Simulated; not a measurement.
# KTaSe3 (model cell, started as cubic perovskite with Ta in the octahedra): phonon inputs changed, part 2 of 2

Aim: a phonon run on KTaSe3 (model cell, started as cubic perovskite with Ta in the octahedra) at the usual settings, then tests of other inputs against it.

DFT LDA, scalar-relativistic, plane waves, PAW; PAW set soft_1.

So far, highest frequency on the path or at a solved wavevector (cm⁻¹): step 3 (phonons on a q mesh) 303.

The structure was built from a prototype and need not be the compound's stable phase.

## Step 4: Test: the unrelaxed cell

The change under test: the unrelaxed cell. Away from rest the second derivatives are not those of a minimum. Against the base run the input also has a cap on SCF iterations.

Input file input.yaml:

```yaml
crystal:
  lattice:
    - [5.1352, 0.0, 0.0]
    - [0.0, 5.1352, 0.0]
    - [0.0, 0.0, 5.1352]
  atoms:
    - { symbol: K, position: [0.0, 0.0, 0.0] }
    - { symbol: Ta, position: [0.5, 0.5, 0.5] }
    - { symbol: Se, position: [0.5, 0.5, 0.0] }
    - { symbol: Se, position: [0.5, 0.0, 0.5] }
    - { symbol: Se, position: [0.0, 0.5, 0.5] }
kpoints:
  mp_grid: { grid: [8, 8, 8] }
hamiltonian:
  xc: lda
  pseudopotentials: { kind: paw, paw: { folder: soft_1 }, xc_functional: pbe }
scf:
  occupations: { method: methfessel_paxton, width: 0.2 }
  max_iter: 50
output:
  eigenvalues: true
phonons:
  method: dfpt
  qmesh: [2, 2, 2]
  temperatures: { t_max: 1000, t_step: 50 }
  qpath:
    path:
      - [[0.0, 0.0, 0.0], [0.0, 0.5, 0.0], [0.5, 0.5, 0.0], [0.0, 0.0, 0.0], [0.5, 0.5, 0.5], [0.0, 0.5, 0.0]]
      - [[0.5, 0.5, 0.5], [0.5, 0.5, 0.0]]
    npoints: 10
```

On the command line:

```sh
dft run input.yaml --threads 4 --pin off --max-ram 16384MiB --backend cpu --events-out ev --progress --plain --runs-dir out
```

Numbers of over 12 decimals in the logs are rounded to 6 here.

Output:

```text
Engine: dft, aarch64-unknown-linux-gnu
Pseudopotentials: kind: paw
Pseudopotential: K, paw, valence charge 9, recommended cutoff 420 eV (normal), soft_1/K.paw
Pseudopotential: Ta, paw, valence charge 13, recommended cutoff 420 eV (normal), soft_1/Ta.paw
Pseudopotential: Se, paw, valence charge 16, recommended cutoff 420 eV (normal), soft_1/Se.paw
Functional definition: SPW92
  exchange = slater_x
  correlation = pw_c
Crystal: 5 atoms, lattice volume = 135.417 Å³
Basis set: ecut = 420 eV, 2601 PW (Γ), exchange–correlation on 72×72×72 points (8 copies of the dense FFT grid, shifted against one another)
Bands: 42, of which v1, the nominal top of the filled ones, is band 35 counted from 1 (34 counted from 0)
Symmetry: 48 space group operations
k-points: 35 of 512
Non-local potential: K, projectors of the file, l = 0: 3, l = 1: 2, l = 2: 2
Non-local potential: Ta, projectors of the file, l = 0: 3, l = 1: 2, l = 2: 2, l = 3: 1
Non-local potential: Se, projectors of the file, l = 0: 2, l = 1: 2, l = 2: 3, l = 3: 1
PAW form: soft (Blöchl's): semilocal exchange-correlation on the pseudo side does not see the compensation charge
PAW frozen core: K, regenerated for the run's functional, and the local potential with it (the file was generated under x = pbe(κ = 0.804, μ = 0.219515), c = pbe(β = 0.066725))
PAW frozen core: Ta, regenerated for the run's functional, and the local potential with it (the file was generated under x = pbe(κ = 0.804, μ = 0.219515), c = pbe(β = 0.066725))
PAW frozen core: Se, regenerated for the run's functional, and the local potential with it (the file was generated under x = pbe(κ = 0.804, μ = 0.219515), c = pbe(β = 0.066725))
PAW one-centre angular grid: K, 110 points (default); XC on 64 Gauss nodes
PAW one-centre angular grid: Ta, 590 points (default); XC on 64 Gauss nodes
PAW one-centre angular grid: Se, 590 points (default); XC on 64 Gauss nodes
Initial density: superposition of atomic densities (chi_scale 0.1, normalization cell, long waves kept (reshape's long-wave potential 0.00 eV rms))
Initial wavefunctions: pseudopotential atomic-orbital guess
Functional: x = slater, c = lda
SCF iter   1: F=—  HF=-27334.415274 eV  |F-HF|=—  |Δ(HF+E_count)|=         —  Δρ=4.33e-2  dr2=4.43e0  ethr=3.10e-3  ⟨swp⟩=7.6  Hψ=5590  notcnv=0
preconditioner: auto → LDOS  [metal: Δε(μ)=0.006 eV  Ē_g=9.956 eV  σ=0.200 eV  W_gap=0.02  n_scr=26 (ndim 8)  ℏωp=17.5 eV  f_vac=0.018  D(μ)=4.25/eV (n_scr^D=26)  β→1.0]
SCF iter   2: F=—  HF=-27333.351754 eV  |F-HF|=—  |Δ(HF+E_count)|=    1.06e0  S|Δr|=    0.00e0  Δρ=2.22e-2  dr2=7.38e-1  ethr=3.10e-3  ⟨swp⟩=3.2  Hψ=2648  notcnv=0  defer=55
SCF iter   3: F=—  HF=-27333.112013 eV  |F-HF|=—  |Δ(HF+E_count)|=   2.40e-1  S|Δr|=    0.00e0  Δρ=2.46e-3  dr2=1.12e-2  ethr=1.05e-3  ⟨swp⟩=2.0  Hψ=2172  notcnv=0  defer=56
SCF iter   4: F=—  HF=-27333.107772 eV  |F-HF|=—  |Δ(HF+E_count)|=   4.24e-3  S|Δr|=    0.00e0  Δρ=6.68e-4  dr2=6.70e-4  ethr=1.60e-5  ⟨swp⟩=2.0  Hψ=2543  notcnv=0  defer=56
SCF iter   5: F=—  HF=-27333.107645 eV  |F-HF|=—  |Δ(HF+E_count)|=   1.28e-4  S|Δr|=    0.00e0  Δρ=1.69e-4  dr2=2.58e-5  ethr=9.58e-7  ⟨swp⟩=2.0  Hψ=2606  notcnv=0  defer=56
SCF iter   6: F=—  HF=-27333.107629 eV  |F-HF|=—  |Δ(HF+E_count)|=   1.58e-5  S|Δr|=    0.00e0  Δρ=4.97e-5  dr2=3.48e-6  ethr=3.69e-8  ⟨swp⟩=2.0  Hψ=2603  notcnv=0  defer=56
SCF iter   7: F=—  HF=-27333.107630 eV  |F-HF|=—  |Δ(HF+E_count)|=   1.26e-6  S|Δr|=    0.00e0  Δρ=1.17e-5  dr2=2.90e-7  ethr=4.96e-9  ⟨swp⟩=1.1  Hψ=1508  notcnv=0  defer=56
SCF iter   8: F=—  HF=-27333.107630 eV  |F-HF|=—  |Δ(HF+E_count)|=   2.07e-8  S|Δr|=    0.00e0  Δρ=1.45e-6  dr2=1.65e-9  ethr=4.14e-10  ⟨swp⟩=2.0  Hψ=1707  notcnv=0  defer=56
SCF iter   9: F=—  HF=-27333.107630 eV  |F-HF|=—  |Δ(HF+E_count)|=  7.20e-10  S|Δr|=    0.00e0  Δρ=2.69e-7  dr2=1.67e-10  ethr=2.36e-12  ⟨swp⟩=2.1  Hψ=2613  notcnv=0  defer=56
SCF iter  10: F=-27333.107630 eV  HF=-27333.107630 eV  |F-HF|=3.64e-12  |Δ(HF+E_count)|=  1.82e-11  S|Δr|=    0.00e0  Δρ=3.17e-8  dr2=1.52e-12  ethr=1.00e-12  ⟨swp⟩=10.3  Hψ=7861  notcnv=0
SCF 1 converged in 10 iterations: F = -27333.107630 eV  dr2 = 1.52e-12
[...]
eigensolver tolerance schedule: the retry pair's looser diagonalisation over-reported the residual by 333023.78 of it (diagonalisation noise at an unbounded share of the residual, at the tolerance the schedule requests for it); recorded, not acted on — ethr = c·dr2/N_el stays at c = 1.0e-1
[...]
SCF 2 converged in 8 iterations: F = -27333.107630 eV  dr2 = 1.03e-12
[...]
phonons: the bands overlap, so this run is a metal and interpolates without the dipole-dipole term. If the crystal is really an insulator or semiconductor, its LO-TO splitting is missing
NSCF: frozen V_eff on 35 k-points
WARN: eigensolver did not converge (k=12): 1 band(s) unlocked after 20 sweeps at ethr=1.46e-12 eV (storage-precision floor; scheduled 1.00e-12 eV) (lowest unlocked band 41, counted from 0; max residual 5.93e-6 eV among the unlocked bands, 5.93e-6 eV over every band; other slots of this pass that fall short are told together in one closing line; warning suppressed until the next SCF loop or pass starts)
WARN: eigensolver did not converge in 4 slots of this pass, the one above among them; of largest residual over every band (k=19): 1 band(s) unlocked (lowest unlocked band 41, counted from 0; max residual 9.01e-6 eV among the unlocked bands, 9.01e-6 eV over every band); of lowest unlocked band (k=12): band 41
NSCF: frozen V_eff on 125 k-points
DFPT response loops at q = (0, 0, 0) (fractional): preconditioner auto → Kerker (q_TF=auto, 2.444 Å⁻¹) (partly filled bands, converged f_vac=0.054); β = 1.00, the filter's whole step (`scf.mixing.beta` (0.50) is not read by the response loops under this deck's `scf.mixing.preconditioner`; to damp them name `kerker` or `kerker_dos`, under which they read `scf.mixing.beta`, and type it under 1.00, their step now; both keys bind the ground state too); Broyden in place of MSR1
NSCF: frozen V_eff on 250 k-points
DFPT response loops at q = (0, 0, -0.5) (fractional): mixed as the last ones told, above
```

Run time: 2.3 min. Hardware: 4 threads of Arm Neoverse V1, shared host; peak memory 1.9 GiB.

The run was cut off at the time limit after its SCF cycle had converged; no result of it is taken.

The program's message: “Warning: R”

The fault put into the input: phonons at the unrelaxed input cell.

## Step 5: Outcome

- highest optical mode at the zone centre (no LO-TO term), base: 231 cm⁻¹
- lowest optical zone-centre mode, base: 45.9 cm⁻¹

In words: With the unrelaxed cell the run was stopped at its time limit after 136 s, which says nothing on the setting. The base run itself has imaginary modes: it ran to its end, but the structure is not a minimum. With no gap, or one that is small against the smearing, the frequencies hang on the k mesh and the smearing, most of all near Kohn anomalies. Spin-orbit coupling is left out, which can matter for the heavy elements here. The PAW files were made for PBE and serve the other functionals too. The starting cell was built on a prototype and not taken from a measurement, so the phase need not exist. These are harmonic frequencies at zero temperature: anharmonic shifts, linewidths and thermal expansion are left out.

[Logs are printed without paths, hosts, clocks, repeated set-up lines and the standing remarks that a program may print on its own settings, such as how far it seeks lower states.]

[Hosts, paths, dates, database ids (printed as entryN), source tags and the programs' standing remarks are cut or masked in the printed files.]
